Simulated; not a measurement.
## Electron–phonon scattering in Au-Pt-Au stack of (111) layers

The plan: relax Au-Pt-Au stack of (111) layers, check its phonons, and, if the lattice is stable, compute its Eliashberg function and ρ(T).

Method: DFT PBEsol, scalar-relativistic, plane waves, PAW.

## 1. The starting structure

The cell holds 3 atoms: 2 Au and 1 Pt. Cell: a = 2.772 Å, b = 2.772 Å, c = 15.526 Å, α = 90.0°, β = 90.0°, γ = 120.0°. Vacuum lies along c.

## 2. Rough relaxation

Large forces or a large pressure at the start call for a first relaxation with loose thresholds.

input.yaml reads:

```yaml
crystal:
  lattice:
    - [2.77186, 0.0, 0.0]
    - [-1.38593, 2.4005, 0.0]
    - [0.0, 0.0, 15.52643]
  atoms:
    - { symbol: Au, position: [0.0, 0.0, 0.35423477] }
    - { symbol: Pt, position: [0.33333333, 0.66666667, 0.5] }
    - { symbol: Au, position: [0.66666667, 0.33333333, 0.64576523] }
  periodic: [true, true, false]
kpoints:
  mp_grid: { grid: [9, 9, 1] }
hamiltonian:
  xc: pbesol
scf:
  occupations: { method: gaussian, width: 0.1 }
output:
  forces: true
  stress: true
  eigenvalues: true
relax:
  adjacent_minimum: "off"
  f_tol: 0.05
  max_steps: 80
  cell: { stress_2d_tol: 0.02 }
```

On the command line:

```sh
$ dft run input.yaml --threads 4 --pin off --max-ram 16384MiB --backend cpu --events-out ev --progress --plain --runs-dir out
```

Numbers of over 12 decimals in the logs are rounded to 6 here.

The program printed:

```text
Warning: crystal.periodic: the lattice vector that does not repeat stood 0.000° off the slab's normal, 15.526 Å along it as the deck builds it. The run solves the slab on a vector along the normal, 32.853 Å long, with every atom where it was (on the deck's vector they left 11.00 Å outside them, and the widest stretch free of ions among them is 2.26 Å). A fractional position that the run reports is one of the run's ce [...]
The last accepted step is kept in <dir> (removed where the run ends without a failure and the disk answers)
crystal.periodic: the lattice vector that does not repeat stood 0.000° off the slab's normal, 15.526 Å along it as the deck builds it. The run solves the slab on a vector along the normal, 32.853 Å long, with every atom where it was (on the deck's vector they left 11.00 Å outside them, and the widest stretch free of ions among them is 2.26 Å). A fractional position that the run reports is one of the run's cell, which [...]
Engine: dft, aarch64-unknown-linux-gnu
Pseudopotentials: kind: paw
Pseudopotential: Au, paw, valence charge 19, recommended cutoff 420 eV (normal), Au.paw
Pseudopotential: Pt, paw, valence charge 18, recommended cutoff 420 eV (normal), Pt.paw
Functional definition: PBEsol
  exchange = pbesol_x
  correlation = pbesol_c
Crystal: 3 atoms, lattice volume = 218.598 Å³
Basis set: ecut = 420 eV, 4321 PW (Γ), exchange–correlation on 40×40×450 points (8 copies of the dense FFT grid, shifted against one another)
Bands: 34, of which v1, the nominal top of the filled ones, is band 28 counted from 1 (27 counted from 0)
Symmetry: 12 space group operations
Space group: P-3m1 (ITA 164), of the structure as read, at distance tolerance 6.0e-5 Å
k-points: 12 of 81
Non-local potential: Au, projectors of the file, l = 0: 3, l = 1: 2, l = 2: 2, l = 3: 1
Non-local potential: Pt, projectors of the file, l = 0: 3, l = 1: 2, l = 2: 2, l = 3: 1
PAW form: soft (Blöchl's): semilocal exchange-correlation on the pseudo side does not see the compensation charge
PAW frozen core: Au, regenerated for the run's functional, and the local potential with it (the file was generated under x = pbe(κ = 0.804, μ = 0.219515), c = pbe(β = 0.066725))
PAW frozen core: Pt, regenerated for the run's functional, and the local potential with it (the file was generated under x = pbe(κ = 0.804, μ = 0.219515), c = pbe(β = 0.066725))
PAW one-centre angular grid: Au, 590 points (default); XC on 64 Gauss nodes
PAW one-centre angular grid: Pt, 590 points (default); XC on 64 Gauss nodes
Initial density: superposition of atomic densities (neutral atoms: chi_scale 0, normalization atom), corrected by the library's trained network
Initial wavefunctions: pseudopotential atomic-orbital guess
Functional: x = pbesol(κ = 0.804, μ = 0.123457), c = pbesol(β = 0.046)
SCF iter   1: F=—  HF=-38397.061153 eV  |F-HF|=—  |Δ(HF+E_count)|=         —  Δρ=4.52e-3  dr2=1.58e-1  ethr=1.77e-3  ⟨swp⟩=15.5  Hψ=3288  notcnv=0
preconditioner: auto → LDOS  [insulator: Δε(μ)=0.314 eV  Ē_g=8.878 eV  σ=0.100 eV  W_gap=0.96  n_scr=22 (ndim 8)  ℏωp=14.2 eV  f_vac=0.743  D(μ)=0.06/eV (n_scr^D=2)  ε∞_Penn≈3.6  β→1.0]
SCF iter   2: F=—  HF=-38397.065052 eV  |F-HF|=—  |Δ(HF+E_count)|=   3.90e-3  Δρ=4.25e-3  dr2=1.12e-1  ethr=2.83e-4  ⟨swp⟩=3.2  Hψ=1099  notcnv=0  defer=13
SCF iter   3: F=—  HF=-38397.045871 eV  |F-HF|=—  |Δ(HF+E_count)|=   1.92e-2  Δρ=1.05e-3  dr2=3.92e-3  ethr=2.01e-4  ⟨swp⟩=2.8  Hψ=712  notcnv=0  defer=13
SCF iter   4: F=—  HF=-38397.045841 eV  |F-HF|=—  |Δ(HF+E_count)|=   3.03e-5  Δρ=2.80e-4  dr2=1.65e-4  ethr=6.99e-6  ⟨swp⟩=3.4  Hψ=957  notcnv=0  defer=13
SCF iter   5: F=—  HF=-38397.045863 eV  |F-HF|=—  |Δ(HF+E_count)|=   2.26e-5  Δρ=7.30e-5  dr2=1.54e-5  ethr=2.94e-7  ⟨swp⟩=3.7  Hψ=983  notcnv=0  defer=13
SCF iter   6: F=—  HF=-38397.045859 eV  |F-HF|=—  |Δ(HF+E_count)|=   3.93e-6  Δρ=2.37e-5  dr2=1.27e-6  ethr=2.75e-8  ⟨swp⟩=3.7  Hψ=947  notcnv=0  defer=13
SCF iter   7: F=—  HF=-38397.045862 eV  |F-HF|=—  |Δ(HF+E_count)|=   2.70e-6  Δρ=7.12e-6  dr2=1.09e-7  ethr=2.27e-9  ⟨swp⟩=3.2  Hψ=952  notcnv=0  defer=13
iter 8 did not close the SCF: its close was put off until two iterations running show no level that it waits for move by more than its bar (scf_convergence_deferred on its scf_iter line)
SCF iter   8: F=-38397.045862 eV  HF=-38397.045862 eV  |F-HF|=2.56e-8  |Δ(HF+E_count)|=   1.59e-7  Δρ=1.13e-6  dr2=3.39e-9  ethr=1.79e-10  ⟨swp⟩=20.7  Hψ=2798  notcnv=0
iter 9 did not close the SCF: its close was put off until two iterations running show no level that it waits for move by more than its bar (scf_convergence_deferred on its scf_iter line)
SCF iter   9: F=-38397.045862 eV  HF=-38397.045862 eV  |F-HF|=1.32e-9  |Δ(HF+E_count)|=   2.65e-8  Δρ=1.91e-7  dr2=6.14e-11  ethr=6.06e-12  ⟨swp⟩=5.7  Hψ=1610  notcnv=0
SCF iter  10: F=-38397.045862 eV  HF=-38397.045862 eV  |F-HF|=1.96e-10  |Δ(HF+E_count)|=   1.26e-9  Δρ=4.35e-8  dr2=3.62e-12  ethr=1.00e-12  ⟨swp⟩=3.4  Hψ=1184  notcnv=0
SCF 1 converged in 10 iterations: F = -38397.045862 eV  dr2 = 3.62e-12
  greatest PAW one-centre occupation: 1.001 electrons in one spin orbital (limit 2), on the Au atom at site 2 (counted from 0), in its partial waves of l = 0
relax step   1: F+E_penalty+E_count = -38397.04586231 eV  Δ(F+E_penalty+E_count) = +0.000e0 eV  max|allowed force component| = 8.201e-1 eV/Å  Δτ_max = 0.0000 Å  P = +1.811 N/m  Ω = 218.598 Å³  fix = [c, alpha, beta]  reactions: c +0.000 N/m  (10 SCF iters, dr2 threshold 1.00e-7 eV, accepted)
Crystal: 3 atoms, lattice volume = 219.153 Å³
Initial density: handed on by an earlier stage of this run
Initial wavefunctions: those handed on with the density
iter 1 solved again at ethr=3.84e-4 eV; its pass at ethr=3.10e-3 eV (dr2=2.15e-1 eV) is discarded
SCF iter   1: F=—  HF=-38397.141267 eV  |F-HF|=—  |Δ(HF+E_count)|=         —  Δρ=7.45e-3  dr2=2.17e-1  ethr=3.84e-4  ⟨swp⟩=2.8  Hψ=3007  notcnv=0
preconditioner: auto → LDOS  [metal: Δε(μ)=0.039 eV  Ē_g=8.625 eV  σ=0.100 eV  W_gap=0.22  n_scr=22 (ndim 8)  ℏωp=14.2 eV  f_vac=0.733  D(μ)=1.64/eV (n_scr^D=12)  β→1.0]
SCF iter   2: F=—  HF=-38397.147637 eV  |F-HF|=—  |Δ(HF+E_count)|=   6.37e-3  Δρ=5.81e-3  dr2=1.88e-1  ethr=3.84e-4  ⟨swp⟩=3.3  Hψ=1011  notcnv=0  defer=1
SCF iter   3: F=—  HF=-38397.104847 eV  |F-HF|=—  |Δ(HF+E_count)|=   4.28e-2  Δρ=1.10e-3  dr2=2.06e-3  ethr=3.35e-4  ⟨swp⟩=3.0  Hψ=893  notcnv=0  defer=4
SCF iter   4: F=—  HF=-38397.105100 eV  |F-HF|=—  |Δ(HF+E_count)|=   2.53e-4  Δρ=3.65e-4  dr2=3.84e-4  ethr=3.68e-6  ⟨swp⟩=3.6  Hψ=1036  notcnv=0  defer=5
[...]
SCF iter   2: F=—  HF=-38397.150509 eV  |F-HF|=—  |Δ(HF+E_count)|=   6.81e-3  Δρ=3.12e-3  dr2=7.47e-2  ethr=5.25e-5  ⟨swp⟩=3.1  Hψ=990  notcnv=0
SCF iter   3: F=—  HF=-38397.136773 eV  |F-HF|=—  |Δ(HF+E_count)|=   1.37e-2  Δρ=5.58e-4  dr2=2.56e-3  ethr=5.25e-5  ⟨swp⟩=3.0  Hψ=878  notcnv=0
SCF iter   4: F=—  HF=-38397.136671 eV  |F-HF|=—  |Δ(HF+E_count)|=   1.02e-4  Δρ=3.05e-4  dr2=3.58e-4  ethr=4.57e-6  ⟨swp⟩=3.1  Hψ=868  notcnv=0
SCF iter   5: F=—  HF=-38397.136610 eV  |F-HF|=—  |Δ(HF+E_count)|=   6.08e-5  Δρ=5.51e-5  dr2=3.56e-6  ethr=6.39e-7  ⟨swp⟩=3.3  Hψ=816  notcnv=0
SCF iter   6: F=—  HF=-38397.136587 eV  |F-HF|=—  |Δ(HF+E_count)|=   2.26e-5  Δρ=1.76e-5  dr2=4.50e-7  ethr=6.36e-9  ⟨swp⟩=3.8  Hψ=1081  notcnv=0
iter 7 did not close the SCF: its close was put off until two iterations running show no level that it waits for move by more than its bar (scf_convergence_deferred on its scf_iter line)
SCF iter   7: F=-38397.136587 eV  HF=-38397.136587 eV  |F-HF|=2.12e-8  |Δ(HF+E_count)|=   1.13e-7  Δρ=5.85e-6  dr2=5.99e-8  ethr=5.36e-10  ⟨swp⟩=14.8  Hψ=2526  notcnv=0
SCF iter   8: F=-38397.136587 eV  HF=-38397.136587 eV  |F-HF|=3.84e-9  |Δ(HF+E_count)|=   5.36e-9  Δρ=2.14e-6  dr2=5.53e-9  ethr=1.07e-10  ⟨swp⟩=5.6  Hψ=1832  notcnv=0
SCF 3 converged in 8 iterations: F = -38397.136587 eV  dr2 = 5.53e-9
relax step   3: F+E_penalty+E_count = -38397.13658741 eV  Δ(F+E_penalty+E_count) = -3.154e-2 eV  max|allowed force component| = 2.648e-2 eV/Å  Δτ_max = 0.0792 Å  P = -2.097 N/m  Ω = 218.257 Å³  energy of the carried Pulay correction = +2.814e-5 eV  fix = [c, alpha, beta]  reactions: c -0.000 N/m  (8 SCF iters, dr2 threshold 3.00e-7 eV, accepted)
[...]
relax step   4: F+E_penalty+E_count = -38397.14353744 eV  Δ(F+E_penalty+E_count) = -6.950e-3 eV  max|allowed force component| = 9.820e-3 eV/Å  Δτ_max = 0.0233 Å  P = -0.333 N/m  Ω = 215.534 Å³  energy of the carried Pulay correction = +2.543e-4 eV  fix = [c, alpha, beta]  reactions: c -0.000 N/m  (8 SCF iters, dr2 threshold 3.00e-7 eV, accepted)
[...]
relax step   5: F+E_penalty+E_count = -38397.14367839 eV  Δ(F+E_penalty+E_count) = -1.410e-4 eV  max|allowed force component| = 2.581e-3 eV/Å  Δτ_max = 0.0003 Å  P = +0.038 N/m  Ω = 215.154 Å³  energy of the carried Pulay correction = +2.861e-4 eV  fix = [c, alpha, beta]  reactions: c +0.000 N/m  (6 SCF iters, dr2 threshold 1.32e-7 eV, accepted)
[...]
relax step   6: F+E_penalty+E_count = -38397.14367796 eV  Δ(F+E_penalty+E_count) = +4.356e-7 eV  max|allowed force component| = 5.173e-5 eV/Å  Δτ_max = 0.0004 Å  P = -0.000 N/m  Ω = 215.182 Å³  energy of the carried Pulay correction = +2.837e-4 eV  fix = [c, alpha, beta]  reactions: c -0.000 N/m  (7 SCF iters, dr2 threshold 1.72e-9 eV, accepted)
Initial wavefunctions: pseudopotential atomic-orbital guess (no wavefunctions were taken with the density)
iter 1 solved again at ethr=8.50e-7 eV; its pass at ethr=3.10e-3 eV (dr2=4.76e-4 eV) is discarded
SCF iter   1: F=—  HF=-38397.143424 eV  |F-HF|=—  |Δ(HF+E_count)|=         —  Δρ=1.83e-5  dr2=1.13e-7  ethr=8.50e-7  ⟨swp⟩=5.5  Hψ=4948  notcnv=0
eigensolver tolerance schedule: the retry pair's looser diagonalisation over-reported the residual by 4220.20 of it (diagonalisation noise at an unbounded share of the residual, at the tolerance the schedule requests for it); recorded, not acted on — ethr = c·dr2/N_el stays at c = 1.0e-1
SCF iter   2: F=—  HF=-38397.143397 eV  |F-HF|=—  |Δ(HF+E_count)|=   2.72e-5  Δρ=4.69e-6  dr2=3.03e-8  ethr=2.01e-10  ⟨swp⟩=7.1  Hψ=1832  notcnv=0
SCF iter   3: F=—  HF=-38397.143397 eV  |F-HF|=—  |Δ(HF+E_count)|=   7.56e-9  Δρ=2.58e-6  dr2=1.28e-8  ethr=5.40e-11  ⟨swp⟩=3.1  Hψ=945  notcnv=0
SCF iter   4: F=—  HF=-38397.143397 eV  |F-HF|=—  |Δ(HF+E_count)|=  4.73e-10  Δρ=8.11e-7  dr2=1.19e-9  ethr=2.29e-11  ⟨swp⟩=3.4  Hψ=910  notcnv=0
SCF iter   5: F=—  HF=-38397.143397 eV  |F-HF|=—  |Δ(HF+E_count)|=  2.84e-10  Δρ=1.98e-7  dr2=8.51e-11  ethr=2.12e-12  ⟨swp⟩=3.2  Hψ=910  notcnv=0
SCF iter   6: F=—  HF=-38397.143397 eV  |F-HF|=—  |Δ(HF+E_count)|=  3.71e-10  Δρ=3.96e-8  dr2=3.96e-12  ethr=1.00e-12  ⟨swp⟩=1.9  Hψ=574  notcnv=0
SCF iter   7: F=-38397.143397 eV  HF=-38397.143397 eV  |F-HF|=3.13e-10  |Δ(HF+E_count)|=  5.09e-11  Δρ=1.56e-8  dr2=3.43e-13  ethr=1.00e-12  ⟨swp⟩=16.0  Hψ=3268  notcnv=0
SCF 7 converged in 7 iterations: F = -38397.143397 eV  dr2 = 3.43e-13
relax step   7: F+E_penalty+E_count = -38397.14339685 eV  Δ(F+E_penalty+E_count) = +2.811e-4 eV  max|allowed force component| = 8.877e-5 eV/Å  Δτ_max = 0.0000 Å  P = +0.003 N/m  Ω = 215.182 Å³  fix = [c, alpha, beta]  reactions: c +0.000 N/m  stress off target by 2.50e-3 N/m on what of the cell is left free  SCF on the basis re-selected at this cell (its energy is not comparable with the rows above)  (7 SCF iters)
basis re-selected at this cell: Δ(F+E_penalty+E_count) = +2.811e-4 eV, ΔP = +0.003 N/m vs the last step (what re-selecting the basis moved, of the pressure what is left beyond the Pulay correction that the steps carried, after the strain that the cell walked since its last selection, with what the two solves' SCF thresholds leave and, on support functions, any second-order correction that the steps lacked; it is no m [...]
SCF converged after 7 iterations
Free energy (F): -38397.143397 eV
Harris-Foulkes:  -38397.143397 eV  (|F-HF|=3.13e-10)
Internal energy: -38397.137623 eV  (E = F + TS)
E sigma→0 (E₀):  -38397.140510 eV
Entropy (-TS):   -0.005774 eV (-1.925 meV/atom)
Fermi energy:    -5.321566 eV
--- Per-component energies (eV) ---
  E_band       = -2026.259570
  E_kinetic    = 1847.820467
  E_local      = -259873.701720  (includes V_loc(G=0)·N_el)
  E_nonlocal   = 358.444357
  E_hartree    = 128755.041872
  E_xc         = -712.661933
  E_vxc        = -850.443589  (∫ρ·V_xc dr)
  E_paw        = -28447.921475  (= ΣΔE_a)
  E_vpaw       = -1018.465670  (= ΣTr[D̂ρ^β])
  E_aug_tail   = 0.002945  (compensation charges beyond the density's cutoff)
  E_ewald      = 119674.931925
  E_core_change = 0.905939  (= ΣΔE_core)
  E_smearing   = -0.005774  (= −TS)
  E_closure    = 0.000000  (closes the sum)
  Σ components = -38397.143397   (vs F -38397.143397, Δ=0.00e0)
--- Forces (eV/Å), atoms counted from 1 ---
  atom   1  Au    -0.00000000     0.00000000    -0.00008877
  atom   2  Pt     0.00000000     0.00000000     0.00000000
  atom   3  Au     0.00000000    -0.00000000     0.00008877
  max |Σ_I F_I| component: 1.36e-20 eV/Å
--- 2D stress c σ (N/m, compression-positive) ---
        0.002505       0.000000       0.000000
        0.000000       0.002505       0.000000
        0.000000       0.000000       0.000000
  P = ½ c Tr σ = 0.0025 N/m
--- Band table (eV; the first three rows and the last of 12) ---
  k-point 0: bands = [... 24 lower, -7.6118, -7.4645, -7.4645, -6.9047, -5.8042, -5.8042, -5.2832, -0.3941 (-0.4024°), ... 2 higher]
  k-point 1: bands = [... 24 lower, -7.9034, -7.7457, -7.3948, -6.4714, -6.0459, -5.8327, -3.8825, -0.1283 (-0.1344°), ... 2 higher]
  k-point 2: bands = [... 24 lower, -8.1290, -7.9396, -6.8540, -6.6776, -5.9147, -5.0178, -1.9582, 0.6502 (0.6479°), ... 2 higher]
  k-point 11: bands = [... 24 lower, -6.9643, -6.9643, -5.9849, -0.8750, -0.8750, -0.4253, 0.9797, 1.3230, ... 2 higher]
  ° read free of the cell's end (the report's vacuum.weakly_bound_levels)
--- Relaxed structure (6 steps of the walk, 6 accepted, 1 SCFs on fresh bases) ---
  F+E_penalty+E_count = -38397.14339685 eV   max|allowed force component| = 8.877e-5 eV/Å   (the final SCF, on the basis selected at the relaxed cell)
  cell:  # Å, volume = 215.1823 Å³
    - [2.750119, 0.0, 0]
    - [-1.375059, 2.381673, 0]
    - [0, 0, 32.852855]
  atoms:
    - { symbol: Au, position: [-3.719564268257546e-18, 0, 0.163173] }
    - { symbol: Pt, position: [0.333333, 0.666667, 0.236303] }
    - { symbol: Au, position: [0.666667, 0.333333, 0.309432] }
```

Wall time 14 s (4 threads of Arm Neoverse V2, shared host); peak memory 0.57 GiB; 48 s of CPU time.

Relaxation path:

| step | energy less that of the first step (eV) | largest force component (eV/Å) | volume (Å³) |
| --- | --- | --- | --- |
| 1 | 0.0000 | 0.8201 | 218.60 |
| 2 | -0.0592 | 0.3161 | 219.15 |
| 3 | -0.0907 | 0.0265 | 218.26 |
| 4 | -0.0977 | 0.0098 | 215.53 |
| 5 | -0.0978 | 0.0026 | 215.15 |
| 6 | -0.0978 | 0.0001 | 215.18 |
| 7* | -0.0975 | 0.0001 | 215.18 |

Relaxation steps marked * repeat the geometry before them on a plane-wave basis chosen anew for their cell, so energy and pressure can jump there.

Forces are held to the 12 operations that the run works with; a distortion that breaks them can't arise in this run.

| cell as run | before | after | change |
| --- | --- | --- | --- |
| a (Å) | 2.772 | 2.750 | -0.8 % |
| b (Å) | 2.772 | 2.750 | -0.8 % |

The atoms that moved most (Å, along periodic axes as changes of fractional coordinates times the final cell, across vacuum about the mean position):

| atom | dx | dy | dz | length |
| --- | --- | --- | --- | --- |
| Au3 | 0.000 | 0.000 | 0.139 | 0.139 |
| Au1 | 0.000 | 0.000 | -0.139 | 0.139 |

Final coordinates:

```cif
data_structure
_symmetry_space_group_name_H-M 'P 1'
_symmetry_Int_Tables_number 1
_cell_length_a 2.7501
_cell_length_b 2.7501
_cell_length_c 32.8529
_cell_angle_alpha 90.000
_cell_angle_beta 90.000
_cell_angle_gamma 120.000
_cell_volume 215.18
loop_
_atom_site_label
_atom_site_type_symbol
_atom_site_fract_x
_atom_site_fract_y
_atom_site_fract_z
_atom_site_occupancy
Au1 Au 0.00000 0.00000 0.16317 1
Pt2 Pt 0.33333 0.66667 0.23630 1
Au3 Au 0.66667 0.33333 0.30943 1
```

Numbers from this step:

```
metallic on mesh  : yes
gap on the k-mesh : 0 eV
```

The relaxation ends with a largest force component of 8.9e-5 eV/Å.

(Continued in part 2 of 4.)

[Logs are printed without paths, hosts, clocks, repeated set-up lines and the standing remarks that a program may print on its own settings, such as how far it seeks lower states.]

[Hosts, paths, dates, database ids (printed as entryN), source tags and the programs' standing remarks are cut or masked in the printed files.]
